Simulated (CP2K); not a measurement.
# NEXAFS of chlorine from linear-response TDDFT, part 2 of 2

Wanted: line positions and strengths at the Cl L₂,₃ edge of chlorine.

CP2K 2026.2; core excitations of chlorine by linear-response TDDFT with core-valence separation.

So far. Step 4 (GW2X correction, Cl L₂,₃ edge): The lowest line over the strength cut lies at 198.98 eV, against 196.31 eV (PBEh(45%), aug-pc-2). Step 5 (Another functional, Cl L₂,₃ edge): The lowest line over the strength cut lies at 192.37 eV, against 196.31 eV (PBEh(45%), aug-pc-2).

## 6. GW2X on another functional, Cl L₂,₃ edge

Level of this step: core excitations by linear-response TDDFT with core-valence separation, all-electron GAPW, PBE0, GW2X correction of the core level, spin-orbit coupling (CP2K).

Changed: functional from PBEh(45%) to PBE0 and GW2X switched on. The orbitals of the earlier run with this functional and basis are copied in, so most of the SCF is skipped.

Input file run.inp:

```
&GLOBAL
  PROJECT mol
  RUN_TYPE ENERGY
  PRINT_LEVEL LOW
  PREFERRED_DIAG_LIBRARY SCALAPACK
&END GLOBAL
&FORCE_EVAL
  &DFT
    BASIS_SET_FILE_NAME EMSL_BASIS_SETS
    POTENTIAL_FILE_NAME POTENTIAL
    AUTO_BASIS RI_XAS MEDIUM
    CHARGE 0
    &MGRID
      CUTOFF 300
      REL_CUTOFF 50
      NGRIDS 5
    &END MGRID
    &QS
      METHOD GAPW
    &END QS
    &POISSON
      PERIODIC NONE
      PSOLVER WAVELET
    &END POISSON
    &SCF
      SCF_GUESS RESTART
      EPS_SCF 1.0E-07
      MAX_SCF 60
    &END SCF
    &RELATIVISTIC
      METHOD ZORA
      ZORA_TYPE MP
      TRANSFORMATION ATOM
    &END RELATIVISTIC
    &XC
      &XC_FUNCTIONAL
        &HYB_GGA_XC_PBEH
        &END HYB_GGA_XC_PBEH
      &END XC_FUNCTIONAL
      &HF
        FRACTION 0.25
        &MEMORY
          MAX_MEMORY 3000
        &END MEMORY
      &END HF
    &END XC
    &XAS_TDP
      &DONOR_STATES
        DEFINE_EXCITED BY_INDEX
        ATOM_LIST 1
        STATE_TYPES 2p
        N_SEARCH 10
        LOCALIZE
      &END DONOR_STATES
      TAMM_DANCOFF T
      N_EXCITED 16
      EXCITATIONS RCS_SINGLET
      EXCITATIONS RCS_TRIPLET
      SOC
      GRID Cl 150 200
      &KERNEL
        RI_REGION 3
        &XC_FUNCTIONAL
          &HYB_GGA_XC_PBEH
          &END HYB_GGA_XC_PBEH
        &END XC_FUNCTIONAL
        &EXACT_EXCHANGE
          FRACTION 0.25
        &END EXACT_EXCHANGE
      &END KERNEL
      &GW2X
      &END GW2X
    &END XAS_TDP
    &LOCALIZE
    &END LOCALIZE
  &END DFT
  &SUBSYS
    &CELL
      ABC 11 11 11
      PERIODIC NONE
    &END CELL
    &TOPOLOGY
      &CENTER_COORDINATES
      &END CENTER_COORDINATES
    &END TOPOLOGY
    &COORD
      Cl    1.000892   -0.000000   -0.000000
      Cl   -1.000892    0.000000    0.000000
    &END COORD
    &KIND Cl
      BASIS_SET aug-pc-2
      POTENTIAL ALL
    &END KIND
  &END SUBSYS
&END FORCE_EVAL
```

Run with:

```sh
OMP_NUM_THREADS=2 cp2k.psmp -i run.inp -o run.out
```

Numbers of over 12 decimals in the logs are rounded to 6 here.

Output:

```text
 [... SCF ...]
 Total energy:                                              -924.059827
 [...]
  # Start of calculations for donor state of type 2p for atom   1 of kind Cl
    The following localized MO(s) have been associated with the donor state(s)
    based on the overlap with the components of a minimal STO basis:
                                             Spin   MO index     overlap(sum)
                                                1          6          1.09388
[...]
First SOC XAS excitation energy (eV):                    200.604372
    Ionization potentials for XPS (GW2X + SOC):              208.959406
                                                             207.666955
                                                             207.441128
  !===========================================================================!
  !     End of TDDFPT driven X-rays absorption spectroscopy calculations      !
  !===========================================================================!
 ENERGY| Total FORCE_EVAL ( QS ) energy [hartree]           -922.921227
```

The job ended after 19 s (2 threads of Arm Neoverse V1, shared host; peak memory 1.4 GiB; 32 s of CPU time).

The closing ENERGY line (-922.921 Ha) differs from the SCF total energy (-924.060 Ha); it is printed after the GW2X step and isn't used here.

The lowest line over the strength cut lies at 200.83 eV, against 196.31 eV (PBEh(45%), aug-pc-2).

Core ionisation energies at this level: Cl1 207.44/207.67/208.96 eV; the 2p½ level lies 1.41 eV above the 2p3/2 pair.

## 7. Another functional, Cl L₂,₃ edge

Changed: functional from PBEh(45%) to PBEh(60%).

Input file run.inp:

```
&GLOBAL
  PROJECT mol
  RUN_TYPE ENERGY
  PRINT_LEVEL LOW
  PREFERRED_DIAG_LIBRARY SCALAPACK
&END GLOBAL
&FORCE_EVAL
  &DFT
    BASIS_SET_FILE_NAME EMSL_BASIS_SETS
    POTENTIAL_FILE_NAME POTENTIAL
    AUTO_BASIS RI_XAS MEDIUM
    CHARGE 0
    &MGRID
      CUTOFF 300
      REL_CUTOFF 50
      NGRIDS 5
    &END MGRID
    &QS
      METHOD GAPW
    &END QS
    &POISSON
      PERIODIC NONE
      PSOLVER WAVELET
    &END POISSON
    &SCF
      SCF_GUESS ATOMIC
      EPS_SCF 1.0E-07
      MAX_SCF 60
    &END SCF
    &RELATIVISTIC
      METHOD ZORA
      ZORA_TYPE MP
      TRANSFORMATION ATOM
    &END RELATIVISTIC
    &XC
      &XC_FUNCTIONAL
        &HYB_GGA_XC_PBEH
          _BETA 0.60
        &END HYB_GGA_XC_PBEH
      &END XC_FUNCTIONAL
      &HF
        FRACTION 0.6
        &MEMORY
          MAX_MEMORY 3000
        &END MEMORY
      &END HF
    &END XC
    &XAS_TDP
      &DONOR_STATES
        DEFINE_EXCITED BY_INDEX
        ATOM_LIST 1
        STATE_TYPES 2p
        N_SEARCH 10
        LOCALIZE
      &END DONOR_STATES
      TAMM_DANCOFF T
      N_EXCITED 16
      EXCITATIONS RCS_SINGLET
      EXCITATIONS RCS_TRIPLET
      SOC
      GRID Cl 150 200
      &KERNEL
        RI_REGION 3
        &XC_FUNCTIONAL
          &HYB_GGA_XC_PBEH
            _BETA 0.60
          &END HYB_GGA_XC_PBEH
        &END XC_FUNCTIONAL
        &EXACT_EXCHANGE
          FRACTION 0.6
        &END EXACT_EXCHANGE
      &END KERNEL
    &END XAS_TDP
    &LOCALIZE
    &END LOCALIZE
  &END DFT
  &SUBSYS
    &CELL
      ABC 11 11 11
      PERIODIC NONE
    &END CELL
    &TOPOLOGY
      &CENTER_COORDINATES
      &END CENTER_COORDINATES
    &END TOPOLOGY
    &COORD
      Cl    1.000892   -0.000000   -0.000000
      Cl   -1.000892    0.000000    0.000000
    &END COORD
    &KIND Cl
      BASIS_SET aug-pc-2
      POTENTIAL ALL
    &END KIND
  &END SUBSYS
&END FORCE_EVAL
```

Output:

```text
 [... SCF ...]
 Total energy:                                              -924.150473
 [...]
  # Start of calculations for donor state of type 2p for atom   1 of kind Cl
    The following localized MO(s) have been associated with the donor state(s)
    based on the overlap with the components of a minimal STO basis:
                                             Spin   MO index     overlap(sum)
                                                1          6          1.01859
[...]
1         8      1.000
    Calculations done:
    First singlet XAS excitation energy (eV):                199.892436
    First triplet XAS excitation energy (eV):                199.419868
    First SOC XAS excitation energy (eV):                    198.943666
  !===========================================================================!
  !     End of TDDFPT driven X-rays absorption spectroscopy calculations      !
  !===========================================================================!
 ENERGY| Total FORCE_EVAL ( QS ) energy [hartree]           -924.150473
```

The job ended after 30 s (2 threads; peak memory 1.4 GiB).

The lowest line over the strength cut lies at 199.22 eV, against 196.31 eV (PBEh(45%), aug-pc-2).

## 8. Another basis, Cl L₂,₃ edge

Changed: basis from aug-pc-2 to aug-pc-1.

Input file run.inp:

```
&GLOBAL
  PROJECT mol
  RUN_TYPE ENERGY
  PRINT_LEVEL LOW
  PREFERRED_DIAG_LIBRARY SCALAPACK
&END GLOBAL
&FORCE_EVAL
  &DFT
    BASIS_SET_FILE_NAME EMSL_BASIS_SETS
    POTENTIAL_FILE_NAME POTENTIAL
    AUTO_BASIS RI_XAS MEDIUM
    CHARGE 0
    &MGRID
      CUTOFF 300
      REL_CUTOFF 50
      NGRIDS 5
    &END MGRID
    &QS
      METHOD GAPW
    &END QS
    &POISSON
      PERIODIC NONE
      PSOLVER WAVELET
    &END POISSON
    &SCF
      SCF_GUESS ATOMIC
      EPS_SCF 1.0E-07
      MAX_SCF 60
    &END SCF
    &RELATIVISTIC
      METHOD ZORA
      ZORA_TYPE MP
      TRANSFORMATION ATOM
    &END RELATIVISTIC
    &XC
      &XC_FUNCTIONAL
        &HYB_GGA_XC_PBEH
          _BETA 0.45
        &END HYB_GGA_XC_PBEH
      &END XC_FUNCTIONAL
      &HF
        FRACTION 0.45
        &MEMORY
          MAX_MEMORY 3000
        &END MEMORY
      &END HF
    &END XC
    &XAS_TDP
      &DONOR_STATES
        DEFINE_EXCITED BY_INDEX
        ATOM_LIST 1
        STATE_TYPES 2p
        N_SEARCH 10
        LOCALIZE
      &END DONOR_STATES
      TAMM_DANCOFF T
      N_EXCITED 16
      EXCITATIONS RCS_SINGLET
      EXCITATIONS RCS_TRIPLET
      SOC
      GRID Cl 150 200
      &KERNEL
        RI_REGION 3
        &XC_FUNCTIONAL
          &HYB_GGA_XC_PBEH
            _BETA 0.45
          &END HYB_GGA_XC_PBEH
        &END XC_FUNCTIONAL
        &EXACT_EXCHANGE
          FRACTION 0.45
        &END EXACT_EXCHANGE
      &END KERNEL
    &END XAS_TDP
    &LOCALIZE
    &END LOCALIZE
  &END DFT
  &SUBSYS
    &CELL
      ABC 11 11 11
      PERIODIC NONE
    &END CELL
    &TOPOLOGY
      &CENTER_COORDINATES
      &END CENTER_COORDINATES
    &END TOPOLOGY
    &COORD
      Cl    1.000892   -0.000000   -0.000000
      Cl   -1.000892    0.000000    0.000000
    &END COORD
    &KIND Cl
      BASIS_SET aug-pc-1
      POTENTIAL ALL
    &END KIND
  &END SUBSYS
&END FORCE_EVAL
```

Output:

```text
 [... SCF ...]
 Total energy:                                              -924.154062
 [...]
  # Start of calculations for donor state of type 2p for atom   1 of kind Cl
    The following localized MO(s) have been associated with the donor state(s)
    based on the overlap with the components of a minimal STO basis:
                                             Spin   MO index     overlap(sum)
                                                1          6          1.40944
[...]
1         8      1.000
    Calculations done:
    First singlet XAS excitation energy (eV):                196.569575
    First triplet XAS excitation energy (eV):                196.299809
    First SOC XAS excitation energy (eV):                    195.774061
  !===========================================================================!
  !     End of TDDFPT driven X-rays absorption spectroscopy calculations      !
  !===========================================================================!
 ENERGY| Total FORCE_EVAL ( QS ) energy [hartree]           -924.154062
```

Run time: 22 s. Hardware: 2 threads; peak memory 1.1 GiB; 35 s of CPU time.

The lowest line over the strength cut lies at 195.94 eV, against 196.31 eV (PBEh(45%), aug-pc-2).

```
                       atom  energy (eV)  states  strength, one atom
Cl1 (bonded to Cl), 2 alike       195.94       2              0.0037
                                  197.45       2              0.0026
                                  203.29       2              0.0012
                                  203.47       2              0.0011
```

## 9. Another basis, Cl L₂,₃ edge

Changed: basis from aug-pc-2 to pc-2.

Input file run.inp:

```
&GLOBAL
  PROJECT mol
  RUN_TYPE ENERGY
  PRINT_LEVEL LOW
  PREFERRED_DIAG_LIBRARY SCALAPACK
&END GLOBAL
&FORCE_EVAL
  &DFT
    BASIS_SET_FILE_NAME EMSL_BASIS_SETS
    POTENTIAL_FILE_NAME POTENTIAL
    AUTO_BASIS RI_XAS MEDIUM
    CHARGE 0
    &MGRID
      CUTOFF 300
      REL_CUTOFF 50
      NGRIDS 5
    &END MGRID
    &QS
      METHOD GAPW
    &END QS
    &POISSON
      PERIODIC NONE
      PSOLVER WAVELET
    &END POISSON
    &SCF
      SCF_GUESS ATOMIC
      EPS_SCF 1.0E-07
      MAX_SCF 60
    &END SCF
    &RELATIVISTIC
      METHOD ZORA
      ZORA_TYPE MP
      TRANSFORMATION ATOM
    &END RELATIVISTIC
    &XC
      &XC_FUNCTIONAL
        &HYB_GGA_XC_PBEH
          _BETA 0.45
        &END HYB_GGA_XC_PBEH
      &END XC_FUNCTIONAL
      &HF
        FRACTION 0.45
        &MEMORY
          MAX_MEMORY 3000
        &END MEMORY
      &END HF
    &END XC
    &XAS_TDP
      &DONOR_STATES
        DEFINE_EXCITED BY_INDEX
        ATOM_LIST 1
        STATE_TYPES 2p
        N_SEARCH 10
        LOCALIZE
      &END DONOR_STATES
      TAMM_DANCOFF T
      N_EXCITED 16
      EXCITATIONS RCS_SINGLET
      EXCITATIONS RCS_TRIPLET
      SOC
      GRID Cl 150 200
      &KERNEL
        RI_REGION 3
        &XC_FUNCTIONAL
          &HYB_GGA_XC_PBEH
            _BETA 0.45
          &END HYB_GGA_XC_PBEH
        &END XC_FUNCTIONAL
        &EXACT_EXCHANGE
          FRACTION 0.45
        &END EXACT_EXCHANGE
      &END KERNEL
    &END XAS_TDP
    &LOCALIZE
    &END LOCALIZE
  &END DFT
  &SUBSYS
    &CELL
      ABC 11 11 11
      PERIODIC NONE
    &END CELL
    &TOPOLOGY
      &CENTER_COORDINATES
      &END CENTER_COORDINATES
    &END TOPOLOGY
    &COORD
      Cl    1.000892   -0.000000   -0.000000
      Cl   -1.000892    0.000000    0.000000
    &END COORD
    &KIND Cl
      BASIS_SET pc-2
      POTENTIAL ALL
    &END KIND
  &END SUBSYS
&END FORCE_EVAL
```

Output:

```text
 [... SCF ...]
 Total energy:                                              -924.106524
 [...]
  # Start of calculations for donor state of type 2p for atom   1 of kind Cl
    The following localized MO(s) have been associated with the donor state(s)
    based on the overlap with the components of a minimal STO basis:
                                             Spin   MO index     overlap(sum)
                                                1          6          1.07333
[...]
1         8      1.000
    Calculations done:
    First singlet XAS excitation energy (eV):                196.955620
    First triplet XAS excitation energy (eV):                196.612414
    First SOC XAS excitation energy (eV):                    196.101820
  !===========================================================================!
  !     End of TDDFPT driven X-rays absorption spectroscopy calculations      !
  !===========================================================================!
 ENERGY| Total FORCE_EVAL ( QS ) energy [hartree]           -924.106524
```

Run time: 21 s. Hardware: 2 threads; peak memory 1.1 GiB.

The lowest line over the strength cut lies at 196.31 eV, against 196.31 eV (PBEh(45%), aug-pc-2).

```
                       atom  energy (eV)  states  strength, one atom
Cl1 (bonded to Cl), 2 alike       196.31       2              0.0055
                                  197.82       2              0.0042
                                  206.80       2              0.0019
                                  206.90       2              0.0028
```

## 10. The Cl L₂,₃ edge level by level

```
           level  exact exchange (%)  Cl1 (eV)
            PBE0                  25     192.4
       PBEh(45%)                  45     196.3
       PBEh(60%)                  60     199.2
     PBE0 + GW2X                  25     200.8
PBEh(45%) + GW2X                  45     199.0
```

First maxima of the broadened partial spectra.

## 11. What came out

```
Cl L₂,₃ edge, leading lines, PBEh(45%) + GW2X : Cl1 198.98 eV
```

Lines are vertical, at one geometry, with no vibrational structure. GW2X ionisation energies and lines can be off by 1 to 2 eV either way, and a good line position may hide errors that cancel. Rydberg lines, and the discretised continuum above threshold, depend on the basis and the box.

[Banner, clock and machine lines of the logs are left out without a mark of their own.]

[Logs are printed without paths, hosts, clocks, repeated set-up lines and the standing remarks that a program may print on its own settings, such as how far it seeks lower states.]

[Hosts, paths, dates, database ids (printed as entryN), source tags and the programs' standing remarks are cut or masked in the printed files.]
